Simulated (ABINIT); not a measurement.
Some values are withheld and marked by numbers in brackets.

**GeCl2 (P-3m1): third-order response**

Symmetry: P-3m1, No. 164, trigonal system. The conventional cell has a = 3.791 Å, b = 3.791 Å, c = 5.680 Å, α = 90.00°, β = 90.00°, γ = 120.00°. Nearest to Ge lie 6 Cl at 2.63 Å. Nearest to Cl lie 3 Ge at 2.63 Å. Farther neighbours and most contacts between anions are not listed.

```
method                                                                 : DFT LDA, scalar-relativistic, plane waves, HGH norm-conserving pseudopotentials
program                                                                : ABINIT 10.8.3
settings of one run                                                    : cutoff 24 Ha, 6×6×4 k-mesh, nonlocal form Legendre, fixed occupations, q point (0, 0, 0), field response on, Raman on, tolvrs 1.00e-10
notes                                                                  : The structure was built from a prototype and need not be the compound’s stable phase. The program’s warnings: Pseudopotential file pspxc: 1, not equal TO input ixc: 7 
 and input ival=0 not equal disk file ival=9
. The base run prints -1.9 GPa, mostly the error of a finite basis; the relaxation, with a smoothed and higher cutoff, had brought the cell to rest. An error of this size shows a cutoff that is short for these files. These are harmonic frequencies at zero temperature: anharmonic shifts and linewidths and thermal expansion are left out. The HGH files keep few electrons and have no core correction, which is cheap but rough for Ge.
space group after relaxation                                           : P-3m1
volume per atom                                                        : 23.6 Å³
highest optical zone-centre mode (no LO-TO term)                       : 238.4 cm⁻¹
lowest optical zone-centre mode                                        : 62.0 cm⁻¹
highest mode moved by the LO-TO term                                   : [1]
mean high-frequency dielectric constant                                : 5.36
largest Born charge in size (third of the trace)                       : 3.43 e
imaginary optical modes at the zone centre (no q mesh in this session) : none
```

Q: Give the missing entries.

[1] highest mode moved by the LO-TO term (GeCl2): 264.4 cm⁻¹. Along the directions run, the highest mode that the macroscopic field moves lies at 264 cm⁻¹.

Wall times in the study that this comes from, which may hold more runs than are used here (ABINIT, LDA, GeCl2, 3 atoms, k-mesh 6×6×4), on shared hosts:

| run | cutoff | hardware | runs | wall time |
| --- | --- | --- | --- | --- |
| single point | 24 Ha | 4 MPI ranks of Arm Neoverse V2 | 2 | 3.5 to 8.1 s each |
| relax cell and atoms | 25 Ha | 4 MPI ranks of Arm Neoverse V2 | 2 | 11 s to 2.1 min each |
| relax cell and atoms | 31 Ha | 4 MPI ranks of Arm Neoverse V2 | 1 | 75 s |
| non-self-consistent bands | 24 Ha | 4 MPI ranks of Arm Neoverse V2 | 1 | 2.6 s |
| zone-centre linear response | 24 Ha | 4 MPI ranks of Arm Neoverse V2 | 1 | 93 s |
| zone-centre analysis | 24 Ha | 1 thread of Arm Neoverse V2 | 1 | 0.7 s |

Each time is that of one step. Some steps read the files of earlier runs, which need not all be listed here.

[Host names and launcher messages were left out of these logs when they were recorded.]

[Logs are printed without paths, hosts, clocks, repeated set-up lines and the standing remarks that a program may print on its own settings, such as how far it seeks lower states.]

[Hosts, paths, dates, database ids (printed as entryN), source tags and the programs' standing remarks are cut or masked in the printed files.]
